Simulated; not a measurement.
# GaN (F-43m): from the cell to its phonons

Task: relax GaN (F-43m), then find its harmonic phonons.

Method: DFT LDA, scalar-relativistic, plane waves, PAW; PAW set soft_1.

### 1. Set-up

The structure is cubic, space group F-43m (No. 216). Conventional cell: a = 4.507 Å, b = 4.507 Å, c = 4.507 Å, α = 90.00°, β = 90.00°, γ = 90.00°. Nearest to Ga lie 4 N at 1.95 Å. Nearest to N lie 4 Ga at 1.95 Å. Farther neighbours and most contacts between anions are not listed.

### 2. Bringing the structure to rest

Harmonic phonons are second derivatives at a point where the forces vanish, and they are wanted at zero stress, so atoms and cell are relaxed first.

File input.yaml:

```yaml
crystal:
  lattice:
    - [0.0, 2.2535006075, 2.2535006075]
    - [2.2535006075, 0.0, 2.2535006075]
    - [2.2535006075, 2.2535006075, 0.0]
  atoms:
    - { symbol: Ga, position: [0.0, 0.0, 0.0] }
    - { symbol: "N", position: [0.75, 0.75, 0.75] }
kpoints:
  mp_grid: { grid: [10, 10, 10] }
hamiltonian:
  xc: lda
  pseudopotentials: { kind: paw, paw: { folder: soft_1 }, xc_functional: pbe }
scf:
  occupations: { method: gaussian, width: 0.02 }
output:
  forces: true
  stress: true
  eigenvalues: true
relax:
  adjacent_minimum: "off"
  f_tol: 0.005
  max_steps: 80
  cell: { stress_tol: 0.05 }
```

Command:

```sh
> dft run input.yaml --threads 4 --pin off --max-ram 10240MiB --backend cpu --events-out ev --progress --plain --runs-dir out
```

Numbers of over 12 decimals in the logs are rounded to 6 here.

Output:

```text
Engine: dft, x86_64-unknown-linux-gnu
Pseudopotentials: kind: paw
Pseudopotential: Ga, paw, valence charge 13, recommended cutoff 420 eV (normal), soft_1/Ga.paw
Pseudopotential: N, paw, valence charge 5, recommended cutoff 420 eV (normal), soft_1/N.paw
Functional definition: SPW92
  exchange = slater_x
  correlation = pw_c
Crystal: 2 atoms, lattice volume = 22.888 Å³
Basis set: ecut = 420 eV, 459 PW (Γ)
Bands: 13, of which v1, the nominal top of the filled ones, is band 9 counted from 1 (8 counted from 0)
Symmetry: 24 space group operations
Space group: F-43m (ITA 216), of the structure as read, at distance tolerance 2.8e-5 Å
k-points: 47 of 1000 (time reversal used)
Non-local potential: Ga, projectors of the file, l = 0: 2, l = 1: 2, l = 2: 3, l = 3: 1
Non-local potential: N, projectors of the file, l = 0: 2, l = 1: 2, l = 2: 1
PAW form: soft (Blöchl's): semilocal exchange-correlation on the pseudo side does not see the compensation charge
PAW frozen core: Ga, regenerated for the run's functional, and the local potential with it (the file was generated under x = pbe(κ = 0.804, μ = 0.219515), c = pbe(β = 0.066725))
PAW frozen core: N, regenerated for the run's functional, and the local potential with it (the file was generated under x = pbe(κ = 0.804, μ = 0.219515), c = pbe(β = 0.066725))
PAW one-centre angular grid: Ga, 590 points (default); XC on 64 Gauss nodes
PAW one-centre angular grid: N, 110 points (default); XC on 64 Gauss nodes
Initial density: superposition of atomic densities (chi_scale 0.1, normalization cell, long waves kept (reshape's long-wave potential 0.00 eV rms))
Initial wavefunctions: pseudopotential atomic-orbital guess
Functional: x = slater, c = lda
SCF iter   1: F=—  HF=-4082.668756 eV  |F-HF|=—  |Δ(HF+E_count)|=         —  Δρ=1.02e-1  dr2=2.07e0  ethr=3.10e-3  ⟨swp⟩=4.9  Hψ=3144  notcnv=0
preconditioner: auto → none  [insulator: Δε(μ)=2.583 eV  Ē_g=19.053 eV  σ=0.020 eV  W_gap=1.00  n_scr=8 (ndim 8)  ℏωp=32.9 eV  f_vac=0.000  D(μ)=0.00/eV (n_scr^D=0)  ε∞_Penn≈4.0]
SCF iter   2: F=—  HF=-4082.150930 eV  |F-HF|=—  |Δ(HF+E_count)|=   5.18e-1  Δρ=3.89e-2  dr2=2.87e-1  ethr=3.10e-3  ⟨swp⟩=2.6  Hψ=1415  notcnv=0
SCF iter   3: F=—  HF=-4082.079226 eV  |F-HF|=—  |Δ(HF+E_count)|=   7.17e-2  Δρ=1.14e-2  dr2=1.20e-2  ethr=1.60e-3  ⟨swp⟩=3.0  Hψ=1169  notcnv=0
SCF iter   4: F=—  HF=-4082.071532 eV  |F-HF|=—  |Δ(HF+E_count)|=   7.69e-3  Δρ=1.81e-3  dr2=3.06e-4  ethr=6.66e-5  ⟨swp⟩=2.0  Hψ=1273  notcnv=0
SCF iter   5: F=—  HF=-4082.071384 eV  |F-HF|=—  |Δ(HF+E_count)|=   1.48e-4  Δρ=2.82e-4  dr2=6.52e-6  ethr=1.70e-6  ⟨swp⟩=2.0  Hψ=1216  notcnv=0
SCF iter   6: F=—  HF=-4082.071387 eV  |F-HF|=—  |Δ(HF+E_count)|=   2.35e-6  Δρ=1.71e-5  dr2=3.31e-8  ethr=5.56e-10  ⟨swp⟩=3.6  Hψ=3110  notcnv=0
SCF iter   7: F=-4082.071387 eV  HF=-4082.071387 eV  |F-HF|=2.27e-12  |Δ(HF+E_count)|=   4.46e-9  Δρ=1.07e-6  dr2=1.08e-10  ethr=1.84e-10  ⟨swp⟩=1.6  Hψ=2021  notcnv=0
SCF 1 converged in 7 iterations: F = -4082.071387 eV  dr2 = 1.08e-10
  greatest PAW one-centre occupation: 0.996 electrons in one spin orbital (limit 2), on the Ga atom at site 0 (counted from 0), in its partial waves of l = 2
relax step   1: F+E_penalty+E_count = -4082.07138677 eV  Δ(F+E_penalty+E_count) = +0.000e0 eV  max|allowed force component| = 1.850e-17 eV/Å  Δτ_max = 0.0000 Å  P = -6.500 GPa  Ω = 22.888 Å³  (7 SCF iters, dr2 threshold 1.00e-7 eV, accepted)
Crystal: 2 atoms, lattice volume = 22.421 Å³
Basis set: ecut = 420 eV, 411 PW (Γ)
Initial density: handed on by an earlier stage of this run
Initial wavefunctions: those handed on with the density
iter 1 solved again at ethr=2.24e-5 eV; its pass at ethr=3.10e-3 eV (dr2=4.03e-3 eV) is discarded
SCF iter   1: F=—  HF=-4082.087158 eV  |F-HF|=—  |Δ(HF+E_count)|=         —  Δρ=4.12e-3  dr2=4.09e-3  ethr=2.24e-5  ⟨swp⟩=1.0  Hψ=3928  notcnv=0
preconditioner: auto → none  [insulator: Δε(μ)=1.904 eV  Ē_g=18.830 eV  σ=0.020 eV  W_gap=1.00  n_scr=8 (ndim 8)  ℏωp=33.3 eV  f_vac=0.000  D(μ)=0.00/eV (n_scr^D=0)  ε∞_Penn≈4.1]
SCF iter   2: F=—  HF=-4082.086099 eV  |F-HF|=—  |Δ(HF+E_count)|=   1.06e-3  Δρ=1.34e-3  dr2=4.96e-4  ethr=2.24e-5  ⟨swp⟩=2.7  Hψ=1027  notcnv=0
SCF iter   3: F=—  HF=-4082.085974 eV  |F-HF|=—  |Δ(HF+E_count)|=   1.25e-4  Δρ=3.72e-4  dr2=1.44e-5  ethr=2.75e-6  ⟨swp⟩=2.6  Hψ=979  notcnv=0
SCF iter   4: F=—  HF=-4082.085965 eV  |F-HF|=—  |Δ(HF+E_count)|=   9.08e-6  Δρ=1.07e-4  dr2=1.07e-6  ethr=8.00e-8  ⟨swp⟩=2.1  Hψ=958  notcnv=0
iter 5 did not close the SCF: its close was put off for the readings that it lacked (scf_convergence_deferred on its scf_iter line)
SCF iter   5: F=-4082.085965 eV  HF=-4082.085965 eV  |F-HF|=4.39e-9  |Δ(HF+E_count)|=   9.98e-8  Δρ=1.09e-5  dr2=9.02e-9  ethr=5.94e-9  ⟨swp⟩=2.1  Hψ=1030  notcnv=0
SCF iter   6: F=-4082.085965 eV  HF=-4082.085965 eV  |F-HF|=1.27e-11  |Δ(HF+E_count)|=   6.30e-9  Δρ=8.24e-7  dr2=8.10e-11  ethr=5.01e-11  ⟨swp⟩=1.0  Hψ=1934  notcnv=0
SCF 2 converged in 6 iterations: F = -4082.085965 eV  dr2 = 8.10e-11
relax step   2: F+E_penalty+E_count = -4082.08596511 eV  Δ(F+E_penalty+E_count) = -1.458e-2 eV  max|allowed force component| = 2.718e-17 eV/Å  Δτ_max = 0.0000 Å  P = -2.697 GPa  Ω = 22.421 Å³  energy of the carried Pulay correction = +1.081e-3 eV  (6 SCF iters, dr2 threshold 2.00e-7 eV, accepted)
Crystal: 2 atoms, lattice volume = 22.102 Å³
iter 1 solved again at ethr=1.11e-5 eV; its pass at ethr=3.10e-3 eV (dr2=2.00e-3 eV) is discarded
SCF iter   1: F=—  HF=-4082.089883 eV  |F-HF|=—  |Δ(HF+E_count)|=         —  Δρ=2.94e-3  dr2=2.04e-3  ethr=1.11e-5  ⟨swp⟩=1.4  Hψ=3579  notcnv=0
preconditioner: auto → none  [insulator: Δε(μ)=1.988 eV  Ē_g=18.939 eV  σ=0.020 eV  W_gap=1.00  n_scr=8 (ndim 8)  ℏωp=33.5 eV  f_vac=0.000  D(μ)=0.00/eV (n_scr^D=0)  ε∞_Penn≈4.1]
SCF iter   2: F=—  HF=-4082.089352 eV  |F-HF|=—  |Δ(HF+E_count)|=   5.31e-4  Δρ=9.57e-4  dr2=2.48e-4  ethr=1.11e-5  ⟨swp⟩=2.6  Hψ=1011  notcnv=0
SCF iter   3: F=—  HF=-4082.089290 eV  |F-HF|=—  |Δ(HF+E_count)|=   6.19e-5  Δρ=2.92e-4  dr2=8.82e-6  ethr=1.38e-6  ⟨swp⟩=2.9  Hψ=1004  notcnv=0
SCF iter   4: F=—  HF=-4082.089283 eV  |F-HF|=—  |Δ(HF+E_count)|=   7.27e-6  Δρ=8.23e-5  dr2=6.01e-7  ethr=4.90e-8  ⟨swp⟩=2.2  Hψ=974  notcnv=0
iter 5 did not close the SCF: its close was put off for the readings that it lacked (scf_convergence_deferred on its scf_iter line)
SCF iter   5: F=-4082.089283 eV  HF=-4082.089283 eV  |F-HF|=1.09e-9  |Δ(HF+E_count)|=   8.79e-8  Δρ=6.34e-6  dr2=3.17e-9  ethr=3.34e-9  ⟨swp⟩=2.0  Hψ=858  notcnv=0
SCF iter   6: F=-4082.089283 eV  HF=-4082.089283 eV  |F-HF|=1.12e-10  |Δ(HF+E_count)|=   2.08e-9  Δρ=8.41e-7  dr2=1.03e-10  ethr=1.76e-11  ⟨swp⟩=1.3  Hψ=1863  notcnv=0
SCF 3 converged in 6 iterations: F = -4082.089283 eV  dr2 = 1.03e-10
relax step   3: F+E_penalty+E_count = -4082.08928301 eV  Δ(F+E_penalty+E_count) = -3.318e-3 eV  max|allowed force component| = 2.139e-17 eV/Å  Δτ_max = 0.0000 Å  P = +0.160 GPa  Ω = 22.102 Å³  energy of the carried Pulay correction = +1.833e-3 eV  (6 SCF iters, dr2 threshold 2.00e-7 eV, accepted)
[...]
relax step   4: F+E_penalty+E_count = -4082.08924968 eV  Δ(F+E_penalty+E_count) = +3.333e-5 eV  max|allowed force component| = 1.388e-17 eV/Å  Δτ_max = 0.0000 Å  P = -0.004 GPa  Ω = 22.119 Å³  energy of the carried Pulay correction = +1.791e-3 eV  (6 SCF iters, dr2 threshold 6.44e-8 eV, accepted)
[...]
relax step   5: F+E_penalty+E_count = -4082.08780461 eV  Δ(F+E_penalty+E_count) = +1.445e-3 eV  max|allowed force component| = 2.313e-17 eV/Å  Δτ_max = 0.0000 Å  P = -0.107 GPa  Ω = 22.119 Å³  stress off target by 1.07e-1 GPa  SCF on the basis re-selected at this cell (its energy is not comparable with the rows above)  (6 SCF iters)
[...]
relax step   6: F+E_penalty+E_count = -4082.08783562 eV  Δ(F+E_penalty+E_count) = -3.101e-5 eV  max|allowed force component| = 2.891e-17 eV/Å  Δτ_max = 0.0000 Å  P = -0.001 GPa  Ω = 22.108 Å³  energy of the carried Pulay correction = +2.715e-5 eV  (6 SCF iters, dr2 threshold 2.85e-8 eV, accepted)
iter 1 solved again at ethr=1.17e-8 eV; its pass at ethr=3.10e-3 eV (dr2=2.11e-6 eV) is discarded
SCF iter   1: F=—  HF=-4082.087778 eV  |F-HF|=—  |Δ(HF+E_count)|=         —  Δρ=5.48e-6  dr2=9.95e-10  ethr=1.17e-8  ⟨swp⟩=3.1  Hψ=4978  notcnv=0
preconditioner: auto → none  [insulator: Δε(μ)=1.961 eV  Ē_g=18.927 eV  σ=0.020 eV  W_gap=1.00  n_scr=8 (ndim 8)  ℏωp=33.5 eV  f_vac=0.000  D(μ)=0.00/eV (n_scr^D=0)  ε∞_Penn≈4.1]
SCF iter   2: F=—  HF=-4082.087778 eV  |F-HF|=—  |Δ(HF+E_count)|=  7.26e-10  Δρ=2.80e-6  dr2=2.94e-10  ethr=5.53e-12  ⟨swp⟩=2.0  Hψ=1022  notcnv=0
SCF iter   3: F=—  HF=-4082.087778 eV  |F-HF|=—  |Δ(HF+E_count)|=  1.42e-10  Δρ=6.47e-7  dr2=2.13e-11  ethr=1.64e-12  ⟨swp⟩=2.4  Hψ=1037  notcnv=0
iter 4 did not close the SCF: its close was put off for the readings that it lacked (scf_convergence_deferred on its scf_iter line)
SCF iter   4: F=-4082.087778 eV  HF=-4082.087778 eV  |F-HF|=9.09e-13  |Δ(HF+E_count)|=  2.05e-11  Δρ=1.51e-7  dr2=1.37e-12  ethr=1.00e-12  ⟨swp⟩=2.0  Hψ=830  notcnv=0
iter 5 did not close the SCF: its close was put off for the readings that it lacked (scf_convergence_deferred on its scf_iter line)
SCF iter   5: F=-4082.087778 eV  HF=-4082.087778 eV  |F-HF|=4.55e-13  |Δ(HF+E_count)|=  9.09e-13  Δρ=1.20e-8  dr2=7.93e-15  ethr=1.00e-12  ⟨swp⟩=1.0  Hψ=611  notcnv=0
iter 6 did not close the SCF: its close was put off for the readings that it lacked (scf_convergence_deferred on its scf_iter line)
SCF iter   6: F=-4082.087778 eV  HF=-4082.087778 eV  |F-HF|=4.55e-13  |Δ(HF+E_count)|=  9.09e-13  Δρ=1.66e-9  dr2=2.12e-16  ethr=1.00e-12  ⟨swp⟩=1.0  Hψ=611  notcnv=0
iter 7 did not close the SCF: its close was put off for the readings that it lacked (scf_convergence_deferred on its scf_iter line)
SCF iter   7: F=-4082.087778 eV  HF=-4082.087778 eV  |F-HF|=4.55e-13  |Δ(HF+E_count)|=  4.55e-13  Δρ=2.14e-10  dr2=6.56e-18  ethr=1.00e-12  ⟨swp⟩=1.0  Hψ=611  notcnv=0
SCF iter   8: F=-4082.087778 eV  HF=-4082.087778 eV  |F-HF|=4.55e-13  |Δ(HF+E_count)|=  9.09e-13  Δρ=3.09e-11  dr2=1.32e-19  ethr=1.00e-12  ⟨swp⟩=1.2  Hψ=1463  notcnv=0
SCF 7 converged in 8 iterations: F = -4082.087778 eV  dr2 = 1.32e-19
relax step   7: F+E_penalty+E_count = -4082.08777815 eV  Δ(F+E_penalty+E_count) = +5.747e-5 eV  max|allowed force component| = 5.089e-17 eV/Å  Δτ_max = 0.0000 Å  P = -0.001 GPa  Ω = 22.108 Å³  stress off target by 1.38e-3 GPa  SCF on the basis re-selected at this cell (its energy is not comparable with the rows above)  (8 SCF iters)
basis re-selected at this cell: Δ(F+E_penalty+E_count) = +5.747e-5 eV, ΔP = -0.001 GPa vs the last step (what re-selecting the basis moved, of the pressure what is left beyond the Pulay correction that the steps carried, after the strain that the cell walked since its last selection, with what the two solves' SCF thresholds leave and, on support functions, any second-order correction that the steps lacked; it is no m [...]
SCF converged after 8 iterations
Free energy (F): -4082.087778 eV
Harris-Foulkes:  -4082.087778 eV  (|F-HF|=4.55e-13)
Internal energy: -4082.087778 eV  (E = F + TS)
E sigma→0 (E₀):  -4082.087778 eV
Fermi energy:    10.786263 eV
--- Per-component energies (eV) ---
  E_band       = -4.800310
  E_kinetic    = 241.784932
  E_local      = -1390.188625  (includes V_loc(G=0)·N_el)
  E_nonlocal   = -51.791858
  E_hartree    = 883.352143
  E_xc         = -121.845786
  E_vxc        = -131.438246  (∫ρ·V_xc dr)
  E_paw        = -2039.317283  (= ΣΔE_a)
  E_vpaw       = -439.871437  (= ΣTr[D̂ρ^β])
  E_aug_tail   = 0.000639  (compensation charges beyond the density's cutoff)
  E_ewald      = -1605.890464
  E_core_change = 1.808525  (= ΣΔE_core)
  E_smearing   = -0.000000  (= −TS)
  E_closure    = 0.000000  (closes the sum)
  Σ components = -4082.087778   (vs F -4082.087778, Δ=0.00e0)
--- Forces (eV/Å), atoms counted from 1 ---
  atom   1  Ga    -0.00000000    -0.00000000    -0.00000000
  atom   2  N      0.00000000     0.00000000    -0.00000000
  max |Σ_I F_I| component: 1.27e-16 eV/Å
--- Stress (GPa, compression-positive) ---
       -0.001384       0.000000       0.000000
       -0.000000      -0.001384       0.000000
        0.000000       0.000000      -0.001384
  P = ⅓ Tr σ = -0.0014 GPa (-0.014 kbar)
--- Band table (eV; the first three rows and the last of 47) ---
  k-point 0: bands = [... 5 lower, -3.4683, 9.8055, 9.8055, 9.8055, 11.7668, 20.1474, 20.1474, 20.1474]
  k-point 1: bands = [... 5 lower, -3.4698, 8.7244, 9.6920, 9.6920, 12.5799, 19.6436, 20.3182, 20.3182]
  k-point 2: bands = [... 5 lower, -3.4687, 6.8628, 9.4143, 9.4143, 13.6387, 18.8623, 20.5904, 20.5904]
  k-point 46: bands = [... 5 lower, -1.3030, 3.8369, 6.0209, 6.0263, 15.6019, 18.1657, 20.6834, 20.9635]
--- Relaxed structure (5 steps of the walk, 5 accepted, 2 SCFs on fresh bases) ---
  F+E_penalty+E_count = -4082.08777815 eV   max|allowed force component| = 5.089e-17 eV/Å   (the final SCF, on the basis selected at the relaxed cell)
  cell:  # Å, volume = 22.1077 Å³
    - [0, 2.227603, 2.227603]
    - [2.227603, 0, 2.227603]
    - [2.227603, 2.227603, 0]
  atoms:
    - { symbol: Ga, position: [0, 0, 0] }
    - { symbol: N, position: [0.750000, 0.750000, 0.750000] }
```

Wall time 4.6 s (4 threads of Intel Xeon Platinum 8488C (Sapphire Rapids), shared host); peak memory 0.45 GiB.

Step by step:

```tsv
step	energy less that of the first step (eV)	largest force component (eV/Å)	pressure (GPa)	volume (Å³)
1	0.0000	0.0000	-6.50	22.89
2	-0.0146	0.0000	-2.70	22.42
3	-0.0179	0.0000	0.16	22.10
4	-0.0179	0.0000	0.00	22.12
5*	-0.0164	0.0000	-0.11	22.12
6	-0.0164	0.0000	0.00	22.11
7*	-0.0164	0.0000	0.00	22.11
```

Relaxation steps marked * repeat the geometry before them on a plane-wave basis chosen anew for their cell, so energy and pressure can jump there.

Forces are held to the 24 operations that the run works with; a distortion that breaks them can't arise in this run.

```tsv
conventional cell, symmetrised	before	after	change
a (Å)	4.507	4.455	-1.1 %
b (Å)	4.507	4.455	-1.1 %
c (Å)	4.507	4.455	-1.1 %
volume (Å³/atom)	11.44	11.05	-3.4 %
```

Final coordinates:

```xyz
2
Lattice="0.0000 2.2276 2.2276 2.2276 0.0000 2.2276 2.2276 2.2276 0.0000" Properties=species:S:1:pos:R:3 pbc="T T T"
Ga    0.0000    0.0000    0.0000
N     3.3414    3.3414    3.3414
```

This step gave:

| Property | Result |
| --- | --- |
| pressure | -0.001384 GPa |
| gap on the k-mesh | 1.961 eV |
| volume per atom | 11.05 Å³ |
| direct gap on mesh | 1.961 eV |

In this step the volume went from 11.44 to 11.05 Å³/atom.

### 3. Tight relaxation

Phonons need a cell at rest on their own settings, so the relaxation is repeated with tight tolerances on forces and stress on the k mesh and occupations of the first response run.

File input.yaml:

```yaml
crystal:
  lattice:
    - [0.0, 2.2276025128, 2.2276025128]
    - [2.2276025128, 0.0, 2.2276025128]
    - [2.2276025128, 2.2276025128, 0.0]
  atoms:
    - { symbol: Ga, position: [0.0, 0.0, 0.0] }
    - { symbol: "N", position: [0.75, 0.75, 0.75] }
kpoints:
  mp_grid: { grid: [12, 12, 12] }
hamiltonian:
  xc: lda
  pseudopotentials: { kind: paw, paw: { folder: soft_1 }, xc_functional: pbe }
scf:
  occupations: { method: fixed }
output:
  forces: true
  stress: true
  eigenvalues: true
  write_density: true
  write_potential: true
  elf: true
  volumetric_format: npy
relax:
  adjacent_minimum: "off"
  f_tol: 0.001
  max_steps: 60
  cell: { stress_tol: 0.01 }
```

Output:

```text
[...]
Crystal: 2 atoms, lattice volume = 22.108 Å³
Basis set: ecut = 420 eV, 411 PW (Γ)
Bands: 13, of which v1, the nominal top of the filled ones, is band 9 counted from 1 (8 counted from 0)
Symmetry: 24 space group operations
[...]
k-points: 72 of 1728 (time reversal used)
[...]
k-point 71: bands = [... 5 lower, -1.2721, 3.8936, 5.9120, 5.9422, 15.9946, 18.3826, 20.2309, 20.8609]
--- Relaxed structure (1 steps of the walk, 1 accepted, 1 SCFs on fresh bases) ---
[...]
cell:  # Å, volume = 22.1077 Å³
    - [0.0, 2.2276025128, 2.2276025128]
    - [2.2276025128, 0.0, 2.2276025128]
    - [2.2276025128, 2.2276025128, 0.0]
  atoms:
    - { symbol: Ga, position: [0.0, 0.0, 0.0] }
    - { symbol: N, position: [0.750000, 0.750000, 0.750000] }
[key lines of the parts left out:]
SCF converged after 5 iterations
Free energy (F): -4082.087848 eV
Fermi energy:    9.805454 eV
P = ⅓ Tr σ = -0.0007 GPa (-0.007 kbar)
```

Wall time 1.4 s (4 threads); peak memory 0.45 GiB.

Little changed from the start: no atom moved by 0.005 Å and no cell edge by 0.1 %.

This step gave:

| Item | Value |
| --- | --- |
| pressure | -7.36e-4 GPa |

ELF in the ac plane of a cell with a along [110], b along [-110] and c along [001] of the cube at fractional y = 0.000, with atoms of Ga and N within 0.2 Å of it. It is the smooth field of the valence electrons, not physical close to the nuclei.

Ten even steps from '0' (0.02) to '9' (0.78), each cell a mean:
```
012222210012222210
122101121122101121
221000112221000112
110000001110000001
000011000000011000
001343200001343200
014798620014798620
037989851037989851
149835972149835972
238957962238957962
025999731025999731
002576410002576410
```
Columns run along a (6.3 Å), rows up along c (4.5 Å), edges of the conventional cell, whose origin can differ from the input's. Atoms in or near the plane, at fractional coordinates: Ga at (0.50, 0.00), Ga at (0.00, 0.00), N at (0.75, 0.25), N at (0.25, 0.25).

Electrostatic potential energy in the ac plane of a cell with a along [110], b along [-110] and c along [001] of the cube at fractional y = 0.000, with atoms of Ga and N within 0.2 Å of it. With pseudopotentials it is smooth inside the atoms' cores, unlike the true potential.

Ten even steps from '_' (-33 eV) to '@' (47 eV), each cell a mean:
```
@@##==++++++==++@@@@##==++++++==++@@
++====++++++++==++++====++++++++==++
====++++++++++++======++++++++++++==
++++++++++++++++++++++++++++++++++++
++++++++++++++++++++++++++++++++++++
++++++++++++++++++++++++++++++++++++
++++++++++++++++++++++++++++++++++++
++++++--..::==++++++++++--..::==++++
++++==..____--++++++++==..____--++++
======..____--==========..____--====
##++====----====**##++====----====**
@@%%==++++++==++@@@@%%==++++++==++@@
```
Columns run along a (6.3 Å; values clipped at the 3rd and 97th percentile), rows up along c (4.5 Å), edges of the conventional cell, whose origin can differ from the input's. Atoms in or near the plane, at fractional coordinates: Ga at (0.50, 0.00), Ga at (0.00, 0.00), N at (0.75, 0.25), N at (0.25, 0.25).

Valence density in the ac plane of a cell with a along [110], b along [-110] and c along [001] of the cube at fractional y = 0.000, with atoms of Ga and N within 0.2 Å of it. It is the smooth field of the valence electrons, not physical close to the nuclei.

Values in e/Å³, 7 rows by 16 columns, each cell a mean:
```
12  2  0  0  0  0  1  8 12  2  0  0  0  0  1  8
 0  0  0  0  0  0  0  0  0  0  0  0  0  0  0  0
 0  0  0  0  0  0  0  0  0  0  0  0  0  0  0  0
 0  0  0  0  0  0  0  0  0  0  0  0  0  0  0  0
 0  0  1  2  3  1  0  0  0  0  1  2  3  1  0  0
 1  1  1  3  3  2  1  1  1  1  1  3  3  2  1  1
22  4  1  1  1  1  1 13 22  4  1  1  1  1  1 13
```
Columns run along a (6.3 Å), rows up along c (4.5 Å), edges of the conventional cell, whose origin can differ from the input's. Atoms in or near the plane, at fractional coordinates: Ga at (0.50, 0.00), Ga at (0.00, 0.00), N at (0.75, 0.25), N at (0.25, 0.25).

The forces vanish by symmetry and the pressure is -0.001 GPa, within the tolerances set. The cell now holds 11.05 Å³/atom.

(Part 1 of 3 ends here.)

[Logs are printed without paths, hosts, clocks, repeated set-up lines and the standing remarks that a program may print on its own settings, such as how far it seeks lower states.]

[Hosts, paths, dates, database ids (printed as entryN), source tags and the programs' standing remarks are cut or masked in the printed files.]
